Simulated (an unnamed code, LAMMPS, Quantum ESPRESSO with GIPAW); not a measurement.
# 17O and 91Zr NMR of a model of amorphous zirconia, part 3 of 3

LAMMPS, the unnamed code and Quantum ESPRESSO with GIPAW; PBE.

So far. Step 3 (Field gradients): Electrostatic potential energy in the ac plane at fractional y = 0.083, with atoms of Zr and O within 0.2 Å of it. With pseudopotentials it is smooth inside the atoms' cores, unlike the true potential.

## Step 5: Shieldings

Level of this step: DFT, PBE, plane-wave PAW (pslibrary 1.0.0 recipes), scalar-relativistic, GIPAW shieldings (Quantum ESPRESSO with GIPAW).

Linear response to a magnetic field of long wavelength gives the induced current, and from it the shielding tensor of every atom at once.

The input, nmr.in:

```
&inputgipaw
  job = 'nmr'
  prefix = 'x'
  tmp_dir = './tmp/'
  restart_mode = 'from_scratch'
  verbosity = 'low'
  q_gipaw = 0.01
  spline_ps = .true.
  conv_threshold = 1.0d-12
  use_nmr_macroscopic_shape = .false.
  pawproj(1) = .true.
  pawproj(2) = .true.
/
```

The run is started by

```console
$ mpirun -np 4 gipaw.x -in nmr.in > nmr.out
```

Output:

```text
[banner, memory and clock lines left out]
[a note of our patched build left out]

     Parallelizing q-star over 1 images

     IMPORTANT: XC functional enforced from input :
     Exchange-correlation= PBE
                           (   1   4   3   4   0   0   0)
     Any further DFT definition will be discarded
     Please, verify this is what you really want

     Check: negative core charge=   -0.000005
[...]
projs nearly linearly dependent: l=0  n1,n2= 1, 2  s=  0.99376264
[...]
alpha_pv=     95.8679 eV

     spline_ps is .false., expect some extrapolation errors

     q-space interpolation up to    60.00 Rydberg

     GIPAW job: nmr
     NMR macroscopic correction: no
[...]
Computing the magnetic susceptibility     isolve=0    ethr=  0.1000E-11
     Starting from scratch
     k-point #    1 of     4      pool #  1
[...]
End of magnetic susceptibility calculation

     f-sum rule (1st term):
          -298.0280          0.0099         -0.0126
             0.0103       -298.0302          0.0051
            -0.0123          0.0053       -298.0343

     f-sum rule (2nd term):
            -4.0028         -0.0104          0.0124
            -0.0105         -3.9981         -0.0053
             0.0126         -0.0052         -4.0105

     f-sum rule (should be  -302.0579):
          -302.0308         -0.0005         -0.0001
            -0.0002       -302.0283         -0.0002
             0.0003          0.0002       -302.0448

[... susceptibilities left out ...]
     Contributions to the NMR chemical shifts: -------------------------------

     Macroscopic shape contribution in ppm:                    0.00
             0.0000          0.0000          0.0000
             0.0000          0.0000          0.0000
             0.0000          0.0000          0.0000

     Core contribution in ppm:

     Atom  1  Zr  pos: (  0.998401  0.237540  0.660294)  core sigma:        3668.09
     Atom  2  Zr  pos: (  0.522507  0.757023  0.136659)  core sigma:        3668.09
     Atom  3  Zr  pos: (  0.797647  0.855188  0.446176)  core sigma:        3668.09
     Atom  4  Zr  pos: (  0.245919  0.669189  0.480639)  core sigma:        3668.09
     Atom  5  Zr  pos: (  0.687634  0.131962  0.026041)  core sigma:        3668.09
[...]
Atom 12  Zr  pos: (  0.657064  0.538120  0.766971)  core sigma:        3668.09
     Atom 13  O   pos: (  0.426393  0.220562  0.165041)  core sigma:         271.07
     Atom 14  O   pos: (  0.743183  0.327297  0.203521)  core sigma:         271.07
     Atom 15  O   pos: (  0.092929  0.961167  0.056276)  core sigma:         271.07
     Atom 16  O   pos: (  0.705334  0.951707  0.205603)  core sigma:         271.07
     Atom 17  O   pos: (  0.885264  0.079654  0.859503)  core sigma:         271.07
[...]
Atom 36  O   pos: (  0.505500  0.935180  0.941858)  core sigma:         271.07

     Bare contribution in ppm:

     Atom  1  Zr  pos: (  0.998401  0.237540  0.660294)  bare sigma:         -50.85
[...]
Atom  2  Zr  pos: (  0.522507  0.757023  0.136659)  bare sigma:         -33.44
[...]
Atom  3  Zr  pos: (  0.797647  0.855188  0.446176)  bare sigma:         -35.77
[...]
Atom  4  Zr  pos: (  0.245919  0.669189  0.480639)  bare sigma:         -34.83
[...]
Atom  5  Zr  pos: (  0.687634  0.131962  0.026041)  bare sigma:         -42.12
[...]
Atom 12  Zr  pos: (  0.657064  0.538120  0.766971)  bare sigma:         -45.13
[...]
Atom 13  O   pos: (  0.426393  0.220562  0.165041)  bare sigma:         -40.61
[...]
Atom 14  O   pos: (  0.743183  0.327297  0.203521)  bare sigma:         -57.45
[...]
Atom 15  O   pos: (  0.092929  0.961167  0.056276)  bare sigma:         -99.18
[...]
Atom 12  Zr  pos: (  0.657064  0.538120  0.766971)  Total sigma:        1504.95
[...]
Zr     12    anisotropy:   -210.72    eta:    0.1458
[...]
Atom 13  O   pos: (  0.426393  0.220562  0.165041)  Total sigma:        -124.42
[...]
O      13    anisotropy:    141.50    eta:    0.7074
[...]
Atom 14  O   pos: (  0.743183  0.327297  0.203521)  Total sigma:        -182.62
[...]
O      14    anisotropy:    -79.32    eta:    0.3382
[...]
Atom 15  O   pos: (  0.092929  0.961167  0.056276)  Total sigma:        -323.53
[...]
O      15    anisotropy:    776.20    eta:    0.2906
[...]
Atom 16  O   pos: (  0.705334  0.951707  0.205603)  Total sigma:        -182.03
[...]
O      16    anisotropy:    185.41    eta:    0.8813
[...]
Atom 17  O   pos: (  0.885264  0.079654  0.859503)  Total sigma:        -233.41
[...]
O      17    anisotropy:    489.48    eta:    0.2708
[...]
Atom 18  O   pos: (  0.109989  0.474293  0.575776)  Total sigma:        -316.58
[...]
O      18    anisotropy:    705.37    eta:    0.3234
[...]
Atom 19  O   pos: (  0.009821  0.076136  0.460934)  Total sigma:        -190.91
[...]
O      19    anisotropy:    195.04    eta:    0.5157
[...]
Atom 20  O   pos: (  0.105450  0.578592  0.973951)  Total sigma:        -225.75
[...]
O      20    anisotropy:   -105.58    eta:    0.9779
[...]
Atom 21  O   pos: (  0.779680  0.656507 -0.012348)  Total sigma:        -119.86
[...]
O      21    anisotropy:   -210.32    eta:    0.2104
[...]
Atom 22  O   pos: (  0.023140  0.720621  0.335686)  Total sigma:        -213.98
[...]
O      22    anisotropy:    271.38    eta:    0.9209
[...]
Atom 23  O   pos: (  0.371599  0.204372  0.496975)  Total sigma:        -233.38
[...]
O      23    anisotropy:    279.92    eta:    0.7759
[...]
Atom 24  O   pos: (  0.458174  0.591121  0.942430)  Total sigma:        -234.00
[...]
O      24    anisotropy:    -48.48    eta:    0.7963
[...]
Atom 25  O   pos: (  0.552275  0.277538  0.863264)  Total sigma:        -132.11
[...]
O      25    anisotropy:   -188.75    eta:    0.6086
[...]
Atom 26  O   pos: (  0.838775  0.721421  0.678556)  Total sigma:        -214.79
[...]
O      26    anisotropy:   -210.60    eta:    0.5093
[...]
Atom 27  O   pos: (  0.476209  0.562980  0.583666)  Total sigma:        -221.99
[...]
O      27    anisotropy:    316.47    eta:    0.4473
[...]
Atom 28  O   pos: (  0.099342  0.329758  0.177606)  Total sigma:        -210.13
[...]
O      28    anisotropy:    154.61    eta:    0.6083
[...]
Atom 29  O   pos: (  0.758434  0.354738  0.597230)  Total sigma:        -239.41
[...]
O      29    anisotropy:   -268.07    eta:    0.7371
[...]
Atom 30  O   pos: (  0.693673  0.635456  0.322433)  Total sigma:        -118.78
[...]
O      30    anisotropy:    121.41    eta:    0.6204
[...]
Atom 31  O   pos: (  0.622474 -0.030150  0.586890)  Total sigma:        -320.32
[...]
O      31    anisotropy:    739.25    eta:    0.3913
[...]
Atom 32  O   pos: (  0.348981  0.872690  0.306584)  Total sigma:        -228.79
[...]
O      32    anisotropy:    253.39    eta:    0.8974
[...]
Atom 33  O   pos: (  0.374189  0.542146  0.259514)  Total sigma:        -119.68
[...]
O      33    anisotropy:   -146.97    eta:    0.8764
[...]
Atom 34  O   pos: (  0.212768  0.225342  0.818915)  Total sigma:        -233.40
[...]
O      34    anisotropy:    263.79    eta:    0.7793
[...]
Atom 35  O   pos: (  0.216319  0.852991  0.687164)  Total sigma:        -192.20
[...]
O      35    anisotropy:    110.22    eta:    0.9261
[...]
Atom 36  O   pos: (  0.505500  0.935180  0.941858)  Total sigma:        -209.46
[...]
O      36    anisotropy:    -99.13    eta:    0.4601
[...]
```

This build of gipaw.x prints that it isn't audited and that its numbers are no references by themselves.

The f-sum rule, a check on cutoff and mesh, is missed by at most 0.030 electrons on its diagonal, or 8.2e-4 an atom.

## Step 6: NMR parameters atom by atom

To read the numbers as a spectroscopist would, each atom is sorted by its first and second neighbours.

The shieldings hold no macroscopic shape term. Neighbours count within bond cut-offs, each next neighbour once, also across a shared edge; Qn counts bridges to any network cation, and angles are those at anions between two network cations; modifiers count anions within a fixed reach (Li 2.6, Na and Ca 3.0, Sr 3.2, Ba 3.4, K 3.45 Å to O), and bonds to H stay out of an anion's mean; (×n) marks like atoms. Qn is a tetrahedron with n bridging anions; a number in brackets is a coordination number. C_Q is for 17O and 91Zr.

```tsv
atom	surroundings	further	mean bond (Å)	bridge angle (°)	σ_iso (ppm)	span (ppm)	C_Q (MHz)	η_Q
Zr1	Zr[5]	next 9 Zr (an anion bridges three)	2.074	171	1447	488	-63.8	0.53
Zr2	Zr[7]	next 10 Zr (an anion bridges three) (a shared edge)	2.180	-	1664	579	-39.7	0.91
Zr3	Zr[6]	next 10 Zr (an anion bridges three) (a shared edge)	2.117	174	1612	201	-28.1	0.47
Zr4	Zr[6]	next 10 Zr (an anion bridges three) (a shared edge)	2.122	171	1638	178	-31.5	0.62
Zr5	Zr[6]	next 10 Zr (an anion bridges three) (a shared edge)	2.120	-	1531	521	33.0	0.95
Zr6	Zr[6]	next 10 Zr (an anion bridges three) (a shared edge)	2.131	176	1622	139	-17.89	0.84
Zr7	Zr[6]	next 9 Zr (an anion bridges three) (a shared edge)	2.121	-	1485	772	-45.3	0.28
Zr8	Zr[7]	next 10 Zr (an anion bridges three) (a shared edge)	2.199	-	1674	720	38.6	0.63
Zr9	Zr[6]	next 10 Zr (an anion bridges three) (a shared edge)	2.141	174	1615	246	-38.6	0.72
Zr10	Zr[7]	next 10 Zr (an anion bridges three) (a shared edge)	2.182	-	1644	626	31.9	0.42
Zr11	Zr[6]	next 10 Zr (an anion bridges three) (a shared edge)	2.182	176	1566	373	62.7	0.43
Zr12	Zr[6]	next 10 Zr (an anion bridges three) (a shared edge)	2.129	-	1505	221	-67.8	0.44
O13	O on 4 (ZrZrZrZr)	-	2.223	-	-124.4	174.9	-1.24	0.05
O14	O on 3 (ZrZrZr)	-	2.086	-	-182.6	88.3	1.22	0.81
O15	bridging Zr-O-Zr	-	1.980	176	-323.5	851.4	1.46	0.79
O16	O on 3 (ZrZrZr)	-	2.099	-	-182.0	239.9	0.71	0.79
O17	O on 3 (ZrZrZr)	-	2.217	-	-233.4	533.7	2.59	0.99
O18	bridging Zr-O-Zr	-	1.979	171	-316.6	781.4	1.56	0.88
O19	O on 3 (ZrZrZr)	-	2.111	-	-190.9	228.6	1.25	0.53
O20	O on 3 (ZrZrZr)	-	2.122	-	-225.8	140.0	1.16	0.82
O21	O on 4 (ZrZrZrZr)	-	2.267	-	-119.9	225.1	0.99	0.16
O22	O on 3 (ZrZrZr)	-	2.113	-	-214.0	354.7	1.81	0.55
O23	O on 3 (ZrZrZr)	-	2.160	-	-233.4	352.3	2.23	0.59
O24	O on 3 (ZrZrZr)	-	2.064	-	-234.0	61.3	0.72	0.48
O25	O on 4 (ZrZrZrZr)	-	2.253	-	-132.1	227.0	-1.80	0.65
O26	O on 3 (ZrZrZr)	-	2.117	-	-214.8	246.3	1.63	0.82
O27	O on 3 (ZrZrZr)	-	2.094	-	-222.0	363.7	1.47	0.86
O28	O on 3 (ZrZrZr)	-	2.136	-	-210.1	186.0	-1.18	0.95
O29	O on 3 (ZrZrZr)	-	2.168	-	-239.4	333.9	-2.99	0.93
O30	O on 4 (ZrZrZrZr)	-	2.224	-	-118.8	146.5	-1.00	0.86
O31	bridging Zr-O-Zr	-	1.978	174	-320.3	835.7	1.53	0.97
O32	O on 3 (ZrZrZr)	-	2.120	-	-228.8	329.2	1.89	0.54
O33	O on 4 (ZrZrZrZr)	-	2.230	-	-119.7	189.9	1.26	0.84
O34	O on 3 (ZrZrZr)	-	2.119	-	-233.4	332.3	2.17	0.20
O35	O on 3 (ZrZrZr)	-	2.150	-	-192.2	144.2	1.15	0.49
O36	O on 3 (ZrZrZr)	-	2.132	-	-209.5	114.3	-1.70	0.10
```

Gathered by surroundings (P_Q = |C_Q| (1 + η²/3)^½):

```tsv
nucleus	surroundings	atoms	scale	mean (ppm)	range (ppm)	mean P_Q (MHz)
17O	bridging Zr-O-Zr	3	σ_iso	-320.1	-323.5 to -316.6	1.70
17O	O on 3 (ZrZrZr)	16	σ_iso	-215.4	-239.4 to -182.0	1.75
17O	O on 4 (ZrZrZrZr)	5	σ_iso	-123.0	-132.1 to -118.8	1.33
91Zr	Zr[5]	1	σ_iso	1447	-	66.72
91Zr	Zr[6]	8	σ_iso	1572	1485 to 1638	42.80
91Zr	Zr[7]	3	σ_iso	1661	1644 to 1674	39.60
```

## Step 7: Summary of results

```yaml
non_bridging_anions_per_network_cation: 0.00
17o_bridging_zr_o_zr: 3 atoms, mean σ_iso -320.1 ppm, mean P_Q 1.70 MHz
17o_o_on_3_zrzrzr: 16 atoms, mean σ_iso -215.4 ppm, mean P_Q 1.75 MHz
17o_o_on_4_zrzrzrzr: 5 atoms, mean σ_iso -123.0 ppm, mean P_Q 1.33 MHz
91zr_zr_with_5_neighbours: 1 atom, mean σ_iso 1447 ppm, mean P_Q 66.72 MHz
91zr_zr_with_6_neighbours: 8 atoms, mean σ_iso 1572 ppm, mean P_Q 42.80 MHz
91zr_zr_with_7_neighbours: 3 atoms, mean σ_iso 1661 ppm, mean P_Q 39.60 MHz
```

The 36 atoms fall into 6 classes of surroundings; 17O covers σ_iso -323.5 to -118.8 ppm over bridging Zr-O-Zr, O on 3 (ZrZrZr) and O on 4 (ZrZrZrZr). The cell grew by 1.6 % in volume. A cell this small, quenched at 20 K/ps, samples local units but gives no reliable shares of them. In tests on four oxide crystals this set-up gave field gradients 4 to 9 % above those of a second PAW code at oxygen, and 6 % below at Al in corundum. Semilocal functionals place the empty d states of Zr too low, which deshields neighbouring O and F too much. The k mesh (2×2×2, shifted) is coarse and was not converged for this cell.

[Banner, clock, file and message-heading lines were taken out of the pw.x and gipaw.x logs.]

[Logs are printed without paths, hosts, clocks, repeated set-up lines and the standing remarks that a program may print on its own settings, such as how far it seeks lower states.]

[Hosts, paths, dates, database ids (printed as entryN), source tags and the programs' standing remarks are cut or masked in the printed files.]

[Where a shifted k mesh is named, it is that of the shielding runs; field gradients and relaxations by the unnamed code can have run on the unshifted mesh.]

[This study's Quantum ESPRESSO runs used a patched development version (8.0dev).]
